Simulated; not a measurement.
# Al(111) / 1 × (1 Au(111), 1 Al(111)) / Al(111): do interface resistances add?, part 2 of 2

Do coherent reflections add up in Al(111) / 1 × (1 Au(111), 1 Al(111)) / Al(111)?

unnamed code; plane-wave DFT, PBE, PAW files; ballistic transport by layer matching (Landauer), zero bias.

So far. Step 2 (With 1 film): The lead's potential steps by 10 meV from period to period, small in itself. The program estimates the junction's conductance to 2.7 % from the k-mesh, 0 % from the leads' distance from neutral and 1.8 % from their steps. Step 3 (With 2 films, k-mesh 15×15×1, bilayers 2): The conductance of the junction is 8.5e14 S/m², 8.1 % under the 9.3e14 S/m² of the last finished run.

## (4) With 4 films, k-mesh 15×15×1, bilayers 4

The stack now holds 4 films; the k-mesh follows the cell, and the energies span -0.27 to 0.27 eV.

System of this step: Al(111) / 4 × (1 Au(111), 1 Al(111)) / Al(111). The cell holds 15 atoms: 11 Al and 4 Au. Cell: a = 2.862 Å, b = 2.862 Å, c = 35.268 Å, α = 90.0°, β = 90.0°, γ = 120.0°. It derives from Al and Au. Regions: lead, 8 atoms (8 Al); films, 7 atoms (4 Au and 3 Al). The structure is stacked along c, and the current runs across the ab planes.

The input, input.yaml:

```yaml
crystal:
  lattice:
    - [2.862347037, 0.0, 0.0]
    - [-1.4311735185, 2.4788652485, 0.0]
    - [0.0, 0.0, 35.2678077048]
  atoms:
    - { symbol: Al, position: [0.0, 0.0, 0.0331335674] }
    - { symbol: Al, position: [0.3333333333, 0.6666666667, 0.0994007023] }
    - { symbol: Al, position: [0.6666666667, 0.3333333333, 0.1656678371] }
    - { symbol: Al, position: [0.0, 0.0, 0.231934972] }
    - { symbol: Au, position: [0.3333333333, 0.6666666667, 0.298951229] }
    - { symbol: Al, position: [0.6666666667, 0.3333333333, 0.365967486] }
    - { symbol: Au, position: [0.0, 0.0, 0.432983743] }
    - { symbol: Al, position: [0.3333333333, 0.6666666667, 0.5] }
    - { symbol: Au, position: [0.6666666667, 0.3333333333, 0.567016257] }
    - { symbol: Al, position: [0.0, 0.0, 0.634032514] }
    - { symbol: Au, position: [0.3333333333, 0.6666666667, 0.701048771] }
    - { symbol: Al, position: [0.6666666667, 0.3333333333, 0.768065028] }
    - { symbol: Al, position: [0.0, 0.0, 0.8343321629] }
    - { symbol: Al, position: [0.3333333333, 0.6666666667, 0.9005992977] }
    - { symbol: Al, position: [0.6666666667, 0.3333333333, 0.9668664326] }
kpoints:
  mp_grid: { grid: [15, 15, 1] }
hamiltonian:
  xc: pbe
scf:
  occupations: { method: fermi_dirac, width: 0.1 }
output:
  transmission:
    leads: [[0, 1]]
    kmesh: [30, 30]
    e_range: [-0.27, 0.27]
    de: 0.036
  write_potential: true
  write_density: true
  volumetric_format: npy
```

Launch:

```
> dft run input.yaml --threads 4 --pin off --max-ram 8192MiB --backend cpu --events-out ev --progress --plain --runs-dir out
```

Numbers of over 12 decimals in the logs are rounded to 6 here.

The program printed:

```text
[...]
Crystal: 15 atoms, lattice volume = 250.238 Å³
Basis set: ecut = 420 eV, 4929 PW (Γ)
Bands: 70, of which v1, the nominal top of the filled ones, is band 55 counted from 1 (54 counted from 0)
Symmetry: 12 space group operations
[...]
k-points: 27 of 225
[...]
--- Transmission ---
  basis      : 61 plane waves across, 45 finite elements along
  points     : 91, standing for a mesh of 30 x 30
[...]
filled         : 25.0 meV over the level at which it is neutral
    channels       : 1.354444e0 a spin
[...]
slowest decay  : 0.0609 /Å at (0.3000, 0.3000)
  junction   : crystal 0 to crystal 0, 0.70 to 33.63 Å
    transmission   : 7.359421e-1 a spin
[...]
resistance     : 5.6227e-4 Ω µm² beyond half of each lead's own
[key lines of the parts left out:]
SCF converged after 7 iterations
Free energy (F): -58511.178834 eV
Fermi energy:    11.616165 eV
```

It took 34 s on 4 threads of Arm Neoverse V2, shared host; peak memory 0.86 GiB; 2.1 min of CPU time.

Numbers from this step:

```yaml
free_energy: -58511.1788 eV
energy_at_zero_smearing: -58511.0827 eV
fermi_energy: 11.62 eV
step_of_the_lead_s_potential: 4.2 meV
lead_conductance_per_cell: 1.354 G₀
conductance_of_the_junction: 8.07e14 S/m²
junction_conductance_per_cell: 0.7394 G₀
estimated_errors_of_the_junction_s_conductance: 0.1, 0, 3.9, 1.4, 0.4 % (energy step, band edges, k-mesh, leads' steps, distance from neutral)
area_resistance_that_the_stack_adds_contact_term_taken_off_spin_by_spin: 0.5623 fΩ m²
```

Per spin. Transmission, zone mean against energy, zero at the Fermi level:

```
energy (eV)  transmission, zone mean
     -0.270                    0.692
     -0.234                    0.691
     -0.198                    0.674
     -0.162                    0.689
     -0.126                    0.708
     -0.090                    0.713
     -0.054                    0.740
     -0.018                    0.739
      0.018                    0.736
      0.054                    0.748
      0.090                    0.738
      0.126                    0.732
      0.162                    0.743
      0.198                    0.760
      0.234                    0.757
      0.270                    0.758
```

The conductance of the junction is 8.1e14 S/m², 5.2 % under the 8.5e14 S/m² of the last finished run, no more than the error estimates, leads' steps apart, of 2.7 and 3.9 % together.

## (5) With 6 films, k-mesh 15×15×1, bilayers 6

The stack now holds 6 films; the k-mesh follows the cell, and the energies span -0.27 to 0.27 eV.

System of this step: Al(111) / 6 × (1 Au(111), 1 Al(111)) / Al(111). The cell holds 19 atoms: 13 Al and 6 Au. Its edges and angles: a = 2.862 Å, b = 2.862 Å, c = 44.752 Å, α = 91.8°, β = 88.2°, γ = 120.0°. It derives from Al and Au. Regions: lead, 8 atoms (8 Al); films, 11 atoms (6 Au and 5 Al). The structure is stacked along c, and the current runs across the ab planes.

The input, input.yaml:

```yaml
crystal:
  lattice:
    - [2.862347037, 0.0, 0.0]
    - [-1.4311735185, 2.4788652485, 0.0]
    - [1.4311735185, -0.8262884162, 44.7218735652]
  atoms:
    - { symbol: Al, position: [0.9912902554, 0.0087097446, 0.0261292337] }
    - { symbol: Al, position: [0.3072040997, 0.6927959003, 0.078387701] }
    - { symbol: Al, position: [0.6231179439, 0.3768820561, 0.1306461684] }
    - { symbol: Al, position: [0.9390317881, 0.0609682119, 0.1829046357] }
    - { symbol: Au, position: [0.2547487123, 0.7452512877, 0.2357538631] }
    - { symbol: Al, position: [0.5704656365, 0.4295343635, 0.2886030905] }
    - { symbol: Au, position: [0.8861825607, 0.1138174393, 0.3414523178] }
    - { symbol: Al, position: [0.2018994849, 0.7981005151, 0.3943015452] }
    - { symbol: Au, position: [0.5176164091, 0.4823835909, 0.4471507726] }
    - { symbol: Al, position: [0.8333333333, 0.1666666667, 0.5] }
    - { symbol: Au, position: [0.1490502575, 0.8509497425, 0.5528492274] }
    - { symbol: Al, position: [0.4647671817, 0.5352328183, 0.6056984548] }
    - { symbol: Au, position: [0.7804841059, 0.2195158941, 0.6585476822] }
    - { symbol: Al, position: [0.0962010302, 0.9037989698, 0.7113969095] }
    - { symbol: Au, position: [0.4119179544, 0.5880820456, 0.7642461369] }
    - { symbol: Al, position: [0.7276348786, 0.2723651214, 0.8170953643] }
    - { symbol: Al, position: [0.0435487228, 0.9564512772, 0.8693538316] }
    - { symbol: Al, position: [0.359462567, 0.640537433, 0.921612299] }
    - { symbol: Al, position: [0.6753764112, 0.3246235888, 0.9738707663] }
kpoints:
  mp_grid: { grid: [15, 15, 1] }
hamiltonian:
  xc: pbe
scf:
  occupations: { method: fermi_dirac, width: 0.1 }
output:
  transmission:
    leads: [[0, 1]]
    kmesh: [30, 30]
    e_range: [-0.27, 0.27]
    de: 0.036
  write_potential: true
  write_density: true
  volumetric_format: npy
```

The program printed:

```text
[...]
Crystal: 19 atoms, lattice volume = 317.318 Å³
Basis set: ecut = 420 eV, 6221 PW (Γ)
Bands: 96, of which v1, the nominal top of the filled ones, is band 77 counted from 1 (76 counted from 0)
Symmetry: 4 space group operations
k-points: 64 of 225
[...]
--- Transmission ---
  basis      : 61 plane waves across, 58 finite elements along
  points     : 241, standing for a mesh of 30 x 30
[...]
filled         : 15.5 meV over the level at which it is neutral
    channels       : 1.354444e0 a spin
[...]
slowest decay  : 0.0631 /Å at (0.3000, 0.3000)
  junction   : crystal 0 to crystal 0, 0.70 to 43.08 Å
    transmission   : 7.093742e-1 a spin
[...]
resistance     : 6.0699e-4 Ω µm² beyond half of each lead's own
[key lines of the parts left out:]
SCF converged after 8 iterations
Free energy (F): -85885.472704 eV
Fermi energy:    12.277200 eV
```

It took 2 min on 4 threads; peak memory 1.7 GiB.

Numbers from this step:

```
free energy                                                                : -85885.4727 eV
energy at zero smearing                                                    : -85885.3537 eV
Fermi energy                                                               : 12.28 eV
step of the lead's potential                                               : 7 meV
estimated errors of the lead's conductance                                 : 0, 3.7, 0.3 % (band edges, k-mesh, distance from neutral)
lead conductance per cell                                                  : 1.352 G₀
conductance of the junction                                                : 7.79e14 S/m²
junction conductance per cell                                              : 0.7130 G₀
estimated errors of the junction's conductance                             : 0.2, 0, 4.5, 3.2, 0 % (energy step, band edges, k-mesh, leads' steps, distance from neutral)
area resistance that the stack adds (contact term taken off, spin by spin) : 0.6070 fΩ m²
```

Per spin. The transmission, zone mean by energy, zero at the Fermi level:

```
energy (eV)  transmission, zone mean
     -0.270                    0.714
     -0.234                    0.718
     -0.198                    0.695
     -0.162                    0.685
     -0.126                    0.711
     -0.090                    0.704
     -0.054                    0.724
     -0.018                    0.712
      0.018                    0.709
      0.054                    0.718
      0.090                    0.711
      0.126                    0.705
      0.162                    0.701
      0.198                    0.718
      0.234                    0.727
      0.270                    0.740
```

The conductance of the junction is 7.8e14 S/m², 3.6 % under the 8.1e14 S/m² of the last finished run, within the error estimates, leads' steps apart, of 3.9 and 4.5 %.

## (6) With 8 films, k-mesh 15×15×1, bilayers 8

The stack now holds 8 films; the k-mesh follows the cell, and the energies span -0.27 to 0.27 eV.

System of this step: Al(111) / 8 × (1 Au(111), 1 Al(111)) / Al(111). The cell holds 23 atoms: 15 Al and 8 Au. Cell: a = 2.862 Å, b = 2.862 Å, c = 54.201 Å, α = 88.5°, β = 91.5°, γ = 120.0°. It derives from Al and Au. Regions: lead, 8 atoms (8 Al); films, 15 atoms (8 Au and 7 Al). The structure is stacked along c, and the current runs across the ab planes.

The input, input.yaml:

```yaml
crystal:
  lattice:
    - [2.862347037, 0.0, 0.0]
    - [-1.4311735185, 2.4788652485, 0.0]
    - [-1.4311735185, 0.8262884162, 54.1759394255]
  atoms:
    - { symbol: Al, position: [0.0071898355, 0.9928101645, 0.0215695066] }
    - { symbol: Al, position: [0.35490284, 0.64509716, 0.0647085199] }
    - { symbol: Al, position: [0.7026158444, 0.2973841556, 0.1078475331] }
    - { symbol: Al, position: [0.0503288488, 0.9496711512, 0.1509865464] }
    - { symbol: Au, position: [0.3982044094, 0.6017955906, 0.1946132281] }
    - { symbol: Al, position: [0.7460799699, 0.2539200301, 0.2382399098] }
    - { symbol: Au, position: [0.0939555305, 0.9060444695, 0.2818665915] }
    - { symbol: Al, position: [0.4418310911, 0.5581689089, 0.3254932732] }
    - { symbol: Au, position: [0.7897066516, 0.2102933484, 0.3691199549] }
    - { symbol: Al, position: [0.1375822122, 0.8624177878, 0.4127466366] }
    - { symbol: Au, position: [0.4854577728, 0.5145422272, 0.4563733183] }
    - { symbol: Al, position: [0.8333333333, 0.1666666667, 0.5] }
    - { symbol: Au, position: [0.1812088939, 0.8187911061, 0.5436266817] }
    - { symbol: Al, position: [0.5290844545, 0.4709155455, 0.5872533634] }
    - { symbol: Au, position: [0.876960015, 0.123039985, 0.6308800451] }
    - { symbol: Al, position: [0.2248355756, 0.7751644244, 0.6745067268] }
    - { symbol: Au, position: [0.5727111362, 0.4272888638, 0.7181334085] }
    - { symbol: Al, position: [0.9205866967, 0.0794133033, 0.7617600902] }
    - { symbol: Au, position: [0.2684622573, 0.7315377427, 0.8053867719] }
    - { symbol: Al, position: [0.6163378179, 0.3836621821, 0.8490134536] }
    - { symbol: Al, position: [0.9640508223, 0.0359491777, 0.8921524669] }
    - { symbol: Al, position: [0.3117638267, 0.6882361733, 0.9352914801] }
    - { symbol: Al, position: [0.6594768311, 0.3405231689, 0.9784304934] }
kpoints:
  mp_grid: { grid: [15, 15, 1] }
hamiltonian:
  xc: pbe
scf:
  occupations: { method: fermi_dirac, width: 0.1 }
output:
  transmission:
    leads: [[0, 1]]
    kmesh: [30, 30]
    e_range: [-0.27, 0.27]
    de: 0.036
  write_potential: true
  write_density: true
  volumetric_format: npy
```

The program printed:

```text
[...]
Crystal: 23 atoms, lattice volume = 384.398 Å³
Basis set: ecut = 420 eV, 7537 PW (Γ)
Bands: 122, of which v1, the nominal top of the filled ones, is band 99 counted from 1 (98 counted from 0)
Symmetry: 4 space group operations
k-points: 64 of 225
[...]
--- Transmission ---
  basis      : 61 plane waves across, 73 finite elements along
  points     : 241, standing for a mesh of 30 x 30
[...]
filled         : 12.7 meV over the level at which it is neutral
    channels       : 1.354444e0 a spin
[...]
slowest decay  : 0.0638 /Å at (0.3000, 0.3000)
  junction   : crystal 0 to crystal 0, 0.70 to 52.54 Å
    transmission   : 7.256298e-1 a spin
[...]
resistance     : 6.0929e-4 Ω µm² beyond half of each lead's own
[key lines of the parts left out:]
SCF converged after 8 iterations
Free energy (F): -113259.761080 eV
Fermi energy:    12.710428 eV
```

Wall time 2.8 min (4 threads); peak memory 2.4 GiB.

Numbers from this step:

```
free energy                                                                : -113259.7611 eV
energy at zero smearing                                                    : -113259.6164 eV
Fermi energy                                                               : 12.71 eV
step of the lead's potential                                               : 7.6 meV
estimated errors of the lead's conductance                                 : 0, 3.7, 0.2 % (band edges, k-mesh, distance from neutral)
lead conductance per cell                                                  : 1.351 G₀
conductance of the junction                                                : 7.77e14 S/m²
junction conductance per cell                                              : 0.7116 G₀
estimated errors of the junction's conductance                             : 0.1, 0, 4.7, 4.2, 0.3 % (energy step, band edges, k-mesh, leads' steps, distance from neutral)
area resistance that the stack adds (contact term taken off, spin by spin) : 0.6093 fΩ m²
```

Per spin. The transmission, zone mean by energy, zero at the Fermi level:

```
energy (eV)  transmission, zone mean
     -0.270                    0.706
     -0.234                    0.711
     -0.198                    0.698
     -0.162                    0.699
     -0.126                    0.692
     -0.090                    0.673
     -0.054                    0.699
     -0.018                    0.706
      0.018                    0.726
      0.054                    0.718
      0.090                    0.721
      0.126                    0.703
      0.162                    0.705
      0.198                    0.698
      0.234                    0.730
      0.270                    0.735
```

The conductance of the junction is 7.8e14 S/m², 0.20 % under the 7.8e14 S/m² of the last finished run, within the error estimates, leads' steps apart, of 4.5 and 4.7 %.

## (7) All levels side by side

Times are for 4 threads of Arm Neoverse V2, shared host. Results by setting:

```
no.  bilayers  area resistance that the stack adds (contact term taken off, spin by spin) (fΩ m²)  conductance of the junction (S/m²)     time  memory (GiB)
  1         1                                                                              0.4015                             9.27e14     48 s          0.54
  2         2                                                                              0.4976                             8.51e14     65 s          0.72
  3         4                                                                              0.5623                             8.07e14     34 s          0.86
  4         6                                                                              0.6070                             7.79e14    2 min           1.7
  5         8                                                                              0.6093                             7.77e14  2.8 min           2.4
```

## (8) Outcome

```json
{"area resistance, 1 film": "0.401 fΩ m²", "area resistance, 2 films": "0.498 fΩ m²", "area resistance, 4 films": "0.562 fΩ m²", "area resistance, 6 films": "0.607 fΩ m²", "area resistance, 8 films": "0.609 fΩ m²"}
```

The stack adds 0.40 fΩ m² with 1 film and 0.61 fΩ m² with 8. From 2 to 8 films it grows by 22 %, though no single step exceeds the two runs' error estimates together. The last film adds 0.0012 fΩ m², against 0.40 per film at the start: coherent reflections don't add like series resistors. Atoms sit on ideal sites and aren't relaxed. Spin-orbit coupling is left out, which matters for Au. Au(111) is compressed by 0.74 % in plane to fit Al(111), at its own atomic volume. 1 further run is left out: refused by the program, or repeats without effect or without named leads.

[Logs are printed without paths, hosts, clocks, repeated set-up lines and the standing remarks that a program may print on its own settings, such as how far it seeks lower states.]

[Hosts, paths, dates, database ids (printed as entryN), source tags and the programs' standing remarks are cut or masked in the printed files.]
